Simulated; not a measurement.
Computed results, one entry a study.

CdCu2Si2, from a guessed structure to a relaxed one. Symmetry: I4/mmm, No. 139, tetragonal system. Conventional cell: a = 3.870 Å, b = 3.870 Å, c = 10.175 Å, α = 90.00°, β = 90.00°, γ = 90.00°. Cd has 8 Si at 2.97 Å and 8 Cu at 3.20 Å nearest. Nearest to Cu lie 4 Si at 2.38 Å and 4 Cu at 2.74 Å and 4 Cd at 3.20 Å. Si has 1 Si at 2.32 Å and 4 Cu at 2.38 Å and 4 Cd at 2.97 Å nearest. Farther neighbours are not listed. The calculation used DFT, PBEsol, plane-wave PAW, default files, scalar-relativistic, ferromagnetic start, cell and ions relaxed at zero pressure, with cutoff 420 eV, 10×10×10 k-mesh, Fermi-Dirac occupations, smearing width 0.05 eV, collinear spin, starting moments 0 0.6 0.6 0 0 μB. The space group, relaxed is I4/mmm. The conventional cell is a = 3.870, b = 3.870, c = 10.175 Å; α = 90.0°, β = 90.0°, γ = 90.0°. The volume per atom is 15.24 Å³ (guess 12.81). The total moment is 0.00 μB in the cell of 5 atoms. It took 1 run, 1.7 min in all on 4 threads of Arm Neoverse V1, shared host (the runs of this entry). CdCu2Si2 relaxes to I4/mmm with a = 3.870, b = 3.870 and c = 10.175 Å. The guessed volume was 16 % too small. The program's warnings: seeded moment not kept.

```
Cd Cu Si
1.0
    -1.93519    1.93519    5.08728
     1.93519   -1.93519    5.08728
     1.93519    1.93519   -5.08728
Cd Cu Si
1 2 2
Direct
  0.00000 0.00000 0.00000
  0.25000 0.75000 0.50000
  0.75000 0.25000 0.50000
  0.61397 0.61397 0.00000
  0.38603 0.38603 0.00000
```

[Logs are printed without paths, hosts, clocks, repeated set-up lines and the standing remarks that a program may print on its own settings, such as how far it seeks lower states.]

[Hosts, paths, dates, database ids (printed as entryN), source tags and the programs' standing remarks are cut or masked in the printed files.]
